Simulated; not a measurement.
**Band gap of Ge3H (hydrogen-terminated (001) film, symmetric dihydride, 12 layers) from density functionals to GW**

What gap does each level of theory give for Ge3H (hydrogen-terminated (001) film, symmetric dihydride, 12 layers), and in what time?

Main program and level: unnamed code; density functionals, hybrids and G0W0, plane waves, PAW.

## 1. Starting point

The cell holds 16 atoms: 12 Ge and 4 H. Its edges and angles: a = 4.001 Å, b = 4.001 Å, c = 57.900 Å, α = 90.0°, β = 90.0°, γ = 90.0°. It derives from Ge. Vacuum lies along c.

The structure was relaxed with PBEsol (ions only). The runs that relaxed it are not among those shown. The Coulomb interaction is cut off across the vacuum.

The logs state that the PAW files were generated under PBE.

## 2. PBEsol on the 6×6×1 mesh

Levels along a band path and on the mesh show where this functional puts the band edges.

This step: DFT, PBEsol, plane waves, PAW; PAW set soft_1.

File input.yaml:

```yaml
crystal:
  lattice:
    - [4.000810168, 0.0, 0.0]
    - [0.0, 4.000810168, 0.0]
    - [0.0, 0.0, 57.9]
  atoms:
    - { symbol: Ge, position: [0.0, 0.0, 0.366173649] }
    - { symbol: Ge, position: [1.0, 0.5, 0.3900647098] }
    - { symbol: Ge, position: [0.5, 0.5, 0.4144551672] }
    - { symbol: Ge, position: [0.5, 1.0, 0.4388543151] }
    - { symbol: Ge, position: [0.0, 0.0, 0.4633043648] }
    - { symbol: Ge, position: [1.0, 0.5, 0.4877660113] }
    - { symbol: Ge, position: [0.5, 0.5, 0.5122339887] }
    - { symbol: Ge, position: [0.5, 1.0, 0.5366956352] }
    - { symbol: Ge, position: [0.0, 0.0, 0.5611456849] }
    - { symbol: Ge, position: [1.0, 0.5, 0.5855448328] }
    - { symbol: Ge, position: [0.5, 0.5, 0.6099352902] }
    - { symbol: Ge, position: [0.5, 1.0, 0.633826351] }
    - { symbol: H, position: [0.3048298095, 1.0, 0.3500164872] }
    - { symbol: H, position: [0.6951701905, 1.0, 0.3500164872] }
    - { symbol: H, position: [0.1951701905, 1.0, 0.6499835128] }
    - { symbol: H, position: [0.8048298095, 0.0, 0.6499835128] }
  periodic: [true, true, false]
kpoints:
  mp_grid: { grid: [6, 6, 1] }
  band_path:
    path: [[0, 0, 0], [0.5, 0, 0], [0.5, 0.5, 0], [0, 0.5, 0], [0, 0, 0]]
    npoints: 10
hamiltonian:
  xc: pbesol
  pseudopotentials: { kind: paw, paw: { folder: soft_1 }, xc_functional: pbe }
scf:
  occupations: { method: fermi_dirac, width: 0.02 }
  n_extra_bands: 9
output:
  eigenvalues: true
  write_density: true
  write_potential: true
  elf: true
  volumetric_format: npy
```

Command:

```console
$ dft run input.yaml --threads 3 --pin off --max-ram 92160MiB --backend cuda --events-out ev --progress --plain --runs-dir out --devices 1 --max-vram 13GiB
```

Numbers of over 12 decimals in the logs are rounded to 6 here.

Output:

```text
scf.n_extra_bands = 9 over 86 filled bands (N_el = 172.0): the run solves 95 bands
GPUs: using 1 of 1 available (devices: 1).
Engine: dft, x86_64-unknown-linux-gnu
Pseudopotentials: kind: paw
Pseudopotential: Ge, paw, valence charge 14, recommended cutoff 420 eV (normal), soft_1/Ge.paw
Pseudopotential: H, paw, valence charge 1, recommended cutoff 420 eV (normal), soft_1/H.paw
Functional definition: PBEsol
  exchange = pbesol_x
  correlation = pbesol_c
device memory: the entry about to start is reckoned to put 8.1 GiB on a device that reports 63.8 GiB free (of which the cap on the GPU budget leaves the run 13.0 GiB)
GPU FFT provider: cuFFT
GPU libraries: cuBLAS 13.8.2, cuFFT 12.4.0, cuSOLVER 12.3.4
Crystal: 16 atoms, lattice volume = 926.775 Å³
Basis set: ecut = 420 eV, 18137 PW (Γ)
Bands: 95, of which v1, the nominal top of the filled ones, is band 86 counted from 1 (85 counted from 0)
Symmetry: 8 space group operations
Space group: Pmma (ITA 51), of the structure as read, at distance tolerance 9.7e-5 Å
k-points: 16 of 36
Non-local potential: Ge, projectors of the file, l = 0: 2, l = 1: 2, l = 2: 3, l = 3: 1
Non-local potential: H, projectors of the file, l = 0: 2, l = 1: 1
PAW form: soft (Blöchl's): semilocal exchange-correlation on the pseudo side does not see the compensation charge
PAW frozen core: Ge, regenerated for the run's functional, and the local potential with it (the file was generated under x = pbe(κ = 0.804, μ = 0.219515), c = pbe(β = 0.066725))
PAW one-centre angular grid: Ge, 590 points (default); XC on 64 Gauss nodes
PAW one-centre angular grid: H, 110 points (default); XC on 64 Gauss nodes
Initial density: superposition of atomic densities (neutral atoms: chi_scale 0, normalization atom)
Initial wavefunctions: pseudopotential atomic-orbital guess
GPU buffer pool allocated for 291600 grid points (all kernels)
GPU transforms: local potential and band sums: pruned to the plane-wave sphere, on 27×27×400
Functional: x = pbesol(κ = 0.804, μ = 0.123457), c = pbesol(β = 0.046)
iter 1 solved again at ethr=3.06e-3 eV; its pass at ethr=3.10e-3 eV (dr2=5.27e0 eV) is discarded
SCF iter   1: F=—  HF=-51104.547296 eV  |F-HF|=—  |Δ(HF+E_count)|=         —  Δρ=2.59e-2  dr2=5.23e0  ethr=3.06e-3  ⟨swp⟩=1.0  Hψ=8657  notcnv=0
preconditioner: auto → Resta (q_TF=auto, 2.061 Å⁻¹)  ε∞=1.6  [insulator: Δε(μ)=0.620 eV  Ē_g=20.998 eV  σ=0.020 eV  W_gap=1.00  n_scr=136 (ndim 8)  ℏωp=16.0 eV  f_vac=0.659  D(μ)=0.00/eV (n_scr^D=0)  ε∞_Penn≈1.6  vacuum switching on, ρ_ref=3.2e-2 e/Å³]
SCF iter   2: F=—  HF=-51103.552250 eV  |F-HF|=—  |Δ(HF+E_count)|=   9.95e-1  Δρ=1.20e-2  dr2=1.57e0  ethr=3.04e-3  ⟨swp⟩=3.2  Hψ=2188  notcnv=0  defer=2
SCF iter   3: F=—  HF=-51104.997494 eV  |F-HF|=—  |Δ(HF+E_count)|=    1.45e0  Δρ=8.73e-3  dr2=2.79e1  ethr=9.15e-4  ⟨swp⟩=4.6  Hψ=2668  notcnv=0  defer=33  recentre
SCF iter   4: F=—  HF=-51103.298131 eV  |F-HF|=—  |Δ(HF+E_count)|=    1.70e0  Δρ=2.22e-3  dr2=4.06e-1  ethr=9.15e-4  ⟨swp⟩=4.2  Hψ=2336  notcnv=0  defer=42
SCF iter   5: F=—  HF=-51103.261489 eV  |F-HF|=—  |Δ(HF+E_count)|=   3.66e-2  Δρ=1.37e-3  dr2=3.53e-2  ethr=2.36e-4  ⟨swp⟩=3.4  Hψ=2369  notcnv=0  defer=39
SCF iter   6: F=—  HF=-51103.260773 eV  |F-HF|=—  |Δ(HF+E_count)|=   7.16e-4  Δρ=5.11e-4  dr2=2.67e-3  ethr=2.06e-5  ⟨swp⟩=3.0  Hψ=2092  notcnv=0  defer=39
SCF iter   7: F=—  HF=-51103.261100 eV  |F-HF|=—  |Δ(HF+E_count)|=   3.26e-4  Δρ=1.25e-4  dr2=1.09e-3  ethr=1.55e-6  ⟨swp⟩=2.8  Hψ=1996  notcnv=0  defer=39
SCF iter   8: F=—  HF=-51103.260947 eV  |F-HF|=—  |Δ(HF+E_count)|=   1.52e-4  Δρ=4.05e-5  dr2=8.25e-5  ethr=6.36e-7  ⟨swp⟩=2.1  Hψ=1750  notcnv=0  defer=39
SCF iter   9: F=—  HF=-51103.261207 eV  |F-HF|=—  |Δ(HF+E_count)|=   2.60e-4  Δρ=1.28e-5  dr2=3.65e-6  ethr=4.80e-8  ⟨swp⟩=2.3  Hψ=1946  notcnv=0  defer=39
SCF iter  10: F=—  HF=-51103.261207 eV  |F-HF|=—  |Δ(HF+E_count)|=   2.64e-7  Δρ=3.98e-6  dr2=1.41e-6  ethr=2.12e-9  ⟨swp⟩=3.6  Hψ=3214  notcnv=0  defer=39
SCF iter  11: F=-51103.261207 eV  HF=-51103.261207 eV  |F-HF|=5.13e-8  |Δ(HF+E_count)|=   9.68e-8  Δρ=1.27e-6  dr2=6.69e-8  ethr=5.81e-11  ⟨swp⟩=11.9  Hψ=5662  notcnv=0
SCF 1 converged in 11 iterations: F = -51103.261207 eV  dr2 = 6.69e-8
[...]
device memory: the entry about to start is reckoned to put 6.2 GiB on a device that reports 53.6 GiB free (of which the cap on the GPU budget leaves the run 12.9 GiB)
NSCF: frozen V_eff on 41 k-points
WARN: The output density's exchange-correlation potential varies sharply where the density is thin. Do not read a vacuum level from v_tot or v_xc, or from such a field of the output density. On a cell that repeats whose density bears no net charge and no dipole along the vacuum's axis use v_es (v_loc + v_h of the components); under efield.dipole_correction with no amplitude use v_es + v_field, which holds any externa [...]
SCF converged after 11 iterations
Free energy (F): -51103.261207 eV
Harris-Foulkes:  -51103.261207 eV  (|F-HF|=5.13e-8)
Internal energy: -51103.261207 eV  (E = F + TS)
E sigma→0 (E₀):  -51103.261207 eV
Fermi energy:    -4.053675 eV
--- Per-component energies (eV) ---
  E_band       = -3961.975359
  E_kinetic    = 1167.938400
  E_local      = -1480809.174660  (includes V_loc(G=0)·N_el)
  E_nonlocal   = 2639.415541
  E_hartree    = 738688.563165
  E_xc         = -886.929819
  E_vxc        = -826.011714  (∫ρ·V_xc dr)
  E_paw        = -23675.491068  (= ΣΔE_a)
  E_vpaw       = -3511.074822  (= ΣTr[D̂ρ^β])
  E_aug_tail   = -0.003472  (compensation charges beyond the density's cutoff)
  E_ewald      = 711761.405452
  E_core_change = 11.015253  (= ΣΔE_core)
  E_smearing   = -0.000000  (= −TS)
  E_closure    = -0.000000  (closes the sum)
  Σ components = -51103.261207   (vs F -51103.261207, Δ=0.00e0)
--- Band table (eV; the first three rows and the last of 16) ---
  k-point 0: bands = [... 82 lower, -5.0353, -5.0304, -4.3969, -4.3893, -3.7268, -3.5270, -3.5169, -3.2358, ... 5 higher]
  k-point 1: bands = [... 82 lower, -5.3131, -5.0458, -4.9337, -4.5030, -3.1672, -3.0435, -2.9602, -2.7677, ... 5 higher]
  k-point 2: bands = [... 82 lower, -5.6948, -5.5713, -5.1888, -4.9129, -3.4509, -3.4241, -2.7413, -2.7330, ... 5 higher]
  k-point 15: bands = [... 82 lower, -7.2901, -7.2901, -7.2879, -7.2879, -3.1493, -3.1493, -3.0764, -3.0764, ... 5 higher]
  ° read free of the cell's end (the report's vacuum.weakly_bound_levels)
```

The job ended after 19 s (1 × NVIDIA H100 80GB HBM3 (shared by 6 runs) with 3 threads of AMD EPYC 7R13 (Zen 3), shared host; peak memory 1.5 GiB; 18 s of CPU time).

Numbers from this step:

* filled bands: 86
* gap: 0.6625 eV
* valence top at: Γ
* conduction bottom at: Γ
* least direct gap: 0.6625 eV
* cell height: 57.9 Å
* thickness between outer atoms: 17.37 Å
* ionisation potential (top face): 4.389 eV
* electron affinity (top face): 3.727 eV

Over mesh and path the gap is 0.663 eV, direct, at k = Γ. The program's warnings for this run: xc potential rough in thin density.

## 3. PBEsol+SOC on the 6×6×1 mesh

This run has two-component orbitals with spin-orbit coupling.

This step: DFT, PBEsol with spin-orbit coupling, plane waves, PAW; PAW set soft_1.

input.yaml, as its differences from that of step 2:

```diff
@@ -26,15 +26,14 @@
   band_path:
-    path: [[0, 0, 0], [0.5, 0, 0], [0.5, 0.5, 0], [0, 0.5, 0], [0, 0, 0]]
-    npoints: 10
+    path: [[0.0, 0.0, 0.0], [0.5, 0.0, 0.0], [0.5, 0.5, 0.0], [0.0, 0.5, 0.0]]
+    npoints: 1
 hamiltonian:
   xc: pbesol
-  pseudopotentials: { kind: paw, paw: { folder: soft_1 }, xc_functional: pbe }
+  pseudopotentials: { kind: paw_fr, paw: { folder: soft_1 }, xc_functional: pbe }
 scf:
   occupations: { method: fermi_dirac, width: 0.02 }
-  n_extra_bands: 9
+  n_extra_bands: 18
+magnetization:
+  noncollinear: true
+  spin_orbit: true
 output:
   eigenvalues: true
-  write_density: true
-  write_potential: true
-  elf: true
-  volumetric_format: npy
```

Output:

```text
[...]
GPUs: using 1 of 1 available (devices: 1).
[...]
non-collinear run that drives no moment, with spin-orbit: no starting moment large enough to seed its density (crystal.atoms[].spin), no starting occupations that ask for one, no magnetisation constraint and no magnetic field, so the semilocal B_xc is pinned to zero
[...]
GPU FFT provider: cuFFT
GPU libraries: cuBLAS 13.8.2, cuFFT 12.4.0, cuSOLVER 12.3.4
Crystal: 16 atoms, lattice volume = 926.775 Å³
Basis set: ecut = 420 eV, 18137 PW (Γ)
Bands: 190, of which v1, the nominal top of the filled ones, is band 172 counted from 1 (171 counted from 0)
Symmetry: 8 space group operations + 8 with time reversal
[...]
k-points: 16 of 36
Projection manifold: j_resolved (fully-relativistic pseudo-atomic orbitals)
[...]
GPU buffer pool allocated for 291600 grid points (all kernels)
[...]
site 13: m = (+0.0000, +0.0000, +0.0000) μB, |m| = 0.0000 μB  (R = 0.63 Å)
  site 14: m = (+0.0000, +0.0000, +0.0000) μB, |m| = 0.0000 μB  (R = 0.63 Å)
  site 15: m = (+0.0000, +0.0000, +0.0000) μB, |m| = 0.0000 μB  (R = 0.63 Å)
Free energy (F): -51104.391405 eV
[...]
Internal energy: -51104.391405 eV  (E = F + TS)
E sigma→0 (E₀):  -51104.391405 eV
Entropy (-TS):   -0.000000 eV (-0.000 meV/atom)
Fermi energy:    -4.016186 eV
[...]
--- Band table (eV; the first three rows and the last of 16) ---
  k-point 0: bands = [... 168 lower, -4.4659, -4.4659, -4.3071, -4.3071, -3.7232, -3.7232, -3.5247, -3.5247, ... 14 higher]
  k-point 1: bands = [... 168 lower, -4.9284, -4.9284, -4.4898, -4.4898, -3.1656, -3.1656, -3.0431, -3.0431, ... 14 higher]
  k-point 2: bands = [... 168 lower, -5.1782, -5.1782, -4.9104, -4.9104, -3.4498, -3.4498, -3.4223, -3.4223, ... 14 higher]
  k-point 15: bands = [... 168 lower, -7.2792, -7.2792, -7.2792, -7.2792, -3.1477, -3.1477, -3.1477, -3.1477, ... 14 higher]
  ° read free of the cell's end (the report's vacuum.weakly_bound_levels)
[key lines of the parts left out:]
SCF converged after 11 iterations
Magnetization: |M| = 0.0000 μB,  M = (+0.0000, +0.0000, +0.0000) μB
```

The job ended after 18 s (1 × NVIDIA H100 80GB HBM3 (shared by 6 runs) with 3 threads; peak memory 1.5 GiB; 31 s of CPU time).

This step gave:

```yaml
gap: 0.5839 eV
valence_top_at: Γ
conduction_bottom_at: Γ
least_direct_gap: 0.5839 eV
cell_height: 57.9 Å
thickness_between_outer_atoms: 17.37 Å
ionisation_potential_top_face: 4.307 eV
electron_affinity_top_face: 3.723 eV
```

Over mesh and listed points the gap is 0.584 eV, direct, at k = Γ. PBEsol+SOC against PBEsol: 0.584 − 0.663 = −0.079 eV, with the same mesh, set of files (read in its fully relativistic form for the spin-orbit run) and cutoff, and both edges at the same k points. The spin-orbit run sees mesh and listed points alone, so its gap is an upper bound: the coupling can move an edge off these points, and the change over the zone, its sign included where it is small, is not known.

## 4. HSE06 on the 6×6×1 mesh

HSE06 mixes in a quarter of exact exchange at short range.

This step: DFT, HSE06, plane waves, PAW; PAW set soft_1.

input.yaml, as its differences from that of step 3:

```diff
@@ -29,10 +29,7 @@
 hamiltonian:
-  xc: pbesol
-  pseudopotentials: { kind: paw_fr, paw: { folder: soft_1 }, xc_functional: pbe }
+  xc: hse06
+  pseudopotentials: { kind: paw, paw: { folder: soft_1 } }
 scf:
-  occupations: { method: fermi_dirac, width: 0.02 }
-  n_extra_bands: 18
-magnetization:
-  noncollinear: true
-  spin_orbit: true
+  occupations: { method: fixed }
+  n_extra_bands: 9
 output:
```

Output:

```text
[...]
GPUs: using 1 of 1 available (devices: 1).
[...]
davidson cushion auto → on  (no smearing: the cushion is to keep the highest requested band from converging to the state above it; pin scf.eigensolver.cushion to override)
[...]
GPU FFT provider: cuFFT
GPU libraries: cuBLAS 13.8.2, cuFFT 12.4.0, cuSOLVER 12.3.4
Crystal: 16 atoms, lattice volume = 926.775 Å³
Basis set: ecut = 420 eV, 18137 PW (Γ)
[...]
k-point 0: bands = [... 82 lower, -5.4068, -5.3457, -4.7427, -4.7263, -3.2942, -3.2455, -3.1832, -2.9516, ... 5 higher]
  k-point 1: bands = [... 82 lower, -5.6646, -5.4686, -5.2709, -4.8624, -2.8661, -2.6686, -2.5261, -2.4104, ... 5 higher]
  k-point 2: bands = [... 82 lower, -6.0953, -6.0371, -5.6102, -5.2974, -3.0589, -3.0421, -2.3681, -2.3513, ... 5 higher]
  k-point 15: bands = [... 82 lower, -7.9172, -7.9172, -7.8784, -7.8784, -2.8595, -2.8595, -2.7719, -2.7719, ... 5 higher]
  the weakly bound empty levels are not read free of the cell's end (exact_exchange)
[key lines of the parts left out:]
Free energy (F): -51612.738384 eV
Fermi energy:    -4.726310 eV
```

The job ended after 3.9 min (1 × NVIDIA H100 80GB HBM3 (shared by 6 runs) with 3 threads; peak memory 4 GiB).

Numbers from this step:

```
gap                             : 1.426 eV
valence top at                  : Γ
conduction bottom at            : Y
least direct gap                : 1.432 eV
ionisation potential (top face) : 4.726 eV
electron affinity (top face)    : 3.300 eV
exact-exchange fraction         : 0.25
```

Over mesh and listed points the gap is 1.426 eV, from k = Γ to k = (0.000, 0.500, 0.000). The least direct gap found is 1.432 eV, at k = Γ. HSE06 against PBEsol: 1.426 − 0.663 = +0.763 eV. Mesh, set of files and cutoff are the same, but the conduction bottom lies at another k point, so this need not be the shift of one pair of states. The program's warnings for this run: metallic iterate.

## 5. G0W0@PBEsol, 4×4×1 mesh, 1366 empty bands, screening to 75 eV, PAW set soft_1 files

G0W0 replaces the xc potential by a self-energy built once from the orbitals of the start. Levels are corrected in the window of bands that the input names, at points of the mesh.

This step: G0W0 on PBEsol, plane waves, PAW; PAW set soft_1.

input.yaml, as its differences from that of step 4:

```diff
@@ -24,13 +24,14 @@
 kpoints:
-  mp_grid: { grid: [6, 6, 1] }
-  band_path:
-    path: [[0.0, 0.0, 0.0], [0.5, 0.0, 0.0], [0.5, 0.5, 0.0], [0.0, 0.5, 0.0]]
-    npoints: 1
+  mp_grid: { grid: [4, 4, 1] }
 hamiltonian:
-  xc: hse06
-  pseudopotentials: { kind: paw, paw: { folder: soft_1 } }
+  xc: pbesol
+  pseudopotentials: { kind: paw, paw: { folder: soft_1 }, xc_functional: pbe }
 scf:
   occupations: { method: fixed }
-  n_extra_bands: 9
-output:
-  eigenvalues: true
+  convergence: { dr2_threshold: 1.0e-10 }
+gw:
+  n_empty_bands: 1366
+  ecut_chi: 75.0
+  qp_bands: [v4, c4]
+  qp_kpoints: band_edges
+  screening: { model: contour_deformation }
```

Output:

```text
GPUs: using 1 of 1 available (devices: 1).
[...]
GPU FFT provider: cuFFT
GPU libraries: cuBLAS 13.8.2, cuFFT 12.4.0, cuSOLVER 12.3.4
Crystal: 16 atoms, lattice volume = 926.775 Å³
Basis set: ecut = 420 eV, 18137 PW (Γ)
Bands: 104, of which v1, the nominal top of the filled ones, is band 86 counted from 1 (85 counted from 0)
Symmetry: 8 space group operations
[...]
k-points: 9 of 16
[...]
1    90     -2.6814    -8.2465    -3.8733   -12.3202  0.7027    -2.4801    -2.4810  root *
[...]
8    87     -3.1135    -7.4033    -3.6282   -11.0999  0.7319    -3.0449    -3.0451  root
     8    88     -3.1135    -7.4033    -3.6282   -11.0999  0.7319    -3.0449    -3.0451  root
     8    89     -3.0386    -7.4841    -3.6639   -11.2198  0.7326    -2.9665    -2.9669  root
     8    90     -3.0386    -7.4841    -3.6639   -11.2198  0.7326    -2.9665    -2.9669  root
[key lines of the parts left out:]
SCF converged after 15 iterations
Free energy (F): -51102.837673 eV
Fermi energy:    -4.347518 eV
```

Run time: 2.2 min. Hardware: 1 × NVIDIA H100 80GB HBM3 (shared by 6 runs) with 3 threads; peak memory 7.9 GiB.

This step gave:

```
bands summed                                    : 1452
plane waves in the screening matrix             : 1293
G0W0 gap over the corrected points              : 1.097 eV
k of the valence top                            : 0, 0, 0
k of the conduction bottom                      : 0, -0.5, 0
starting gap on the mesh                        : 0.6549 eV
Z at the valence top                            : 0.7238
Z at the conduction bottom                      : 0.7303
least direct G0W0 gap over the corrected points : 1.122 eV
```

Over 6 of 9 irreducible mesh points the G0W0 gap is 1.097 eV, from k = Γ to k = (0.000, -0.500, 0.000). The PBEsol gap of this run on the mesh is 0.655 eV. Other states bound it: the two that bound the G0W0 gap lie 0.714 eV apart in PBEsol, so state for state the correction is 1.097 − 0.714 = +0.383 eV, while gap against gap it is 1.097 − 0.655 = +0.442 eV. The program's warnings for this run: eigensolver not converged; metallic iterate.

(Part 1 of 2 ends here.)

[Paths, hosts, dates, memory and timing lines, banners, echoed tables and standing remarks are left out of the program output.]

[Logs are printed without paths, hosts, clocks, repeated set-up lines and the standing remarks that a program may print on its own settings, such as how far it seeks lower states.]

[Runs of the session that timed out or met a known fault of the program may be left out.]

[Cells called generated may have been cut or substituted from an entry of the Crystallography Open Database or the Materials Project.]

[Hosts, paths, dates, database ids (printed as entryN), source tags and the programs' standing remarks are cut or masked in the printed files.]
